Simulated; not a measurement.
Computed results, one entry a study.

### TlBr (model cell, started as wurtzite): the cell at rest

Symmetry: P6_3/mmc, No. 194, hexagonal system. The conventional cell has a = 5.553 Å, b = 5.553 Å, c = 6.531 Å, α = 90.00°, β = 90.00°, γ = 120.00°. Nearest to Tl lie 5 Br at 3.21 to 3.27 Å. Br has 5 Tl at 3.21 to 3.27 Å nearest. Farther neighbours and most contacts between anions are not listed.

| Quantity | Value |
| --- | --- |
| method | DFT PBEsol, scalar-relativistic, plane waves, PAW; PAW set soft_1 |
| program | unnamed code |
| settings of one run | cutoff 420 eV, 8×8×6 k-mesh, fixed occupations, PAW set soft 1 |
| cost | 5 runs, 63 s in all on 4 threads of Arm Neoverse V1, shared host (the runs of this entry) |
| notes | The structure was built from a prototype and need not be the compound’s stable phase. The relaxed cell left the space group of the starting entry, even within 0.1 Å, so it may not be the phase that the entry, or a measurement on it, describes. Spin-orbit coupling is left out, which can matter for the heavy elements here. The PAW files were made for PBE and serve the other functionals too. The starting cell was built on a prototype and not taken from a measurement, so the phase need not exist. |
| space group after relaxation (within 0.01 Å) | P6_3/mmc |
| lattice constant a | 5.553 Å |
| lattice constant b | 5.553 Å |
| lattice constant c | 6.531 Å |
| volume per atom | 43.6 Å³ |
| gap on the k-mesh | 2.88 eV |

The largest force component left is 0.029 meV/Å and the pressure is 0.000 GPa, within the tolerances set. The cell now holds 43.61 Å³/atom. Within 0.01 Å the structure now has space group P6_3/mmc, not the P6_3mc of the start. The relaxation keeps the symmetry of its start, so it says nothing on stability against lower symmetry.

[Hosts, paths, dates, database ids (printed as entryN), source tags and the programs' standing remarks are cut or masked in the printed files.]
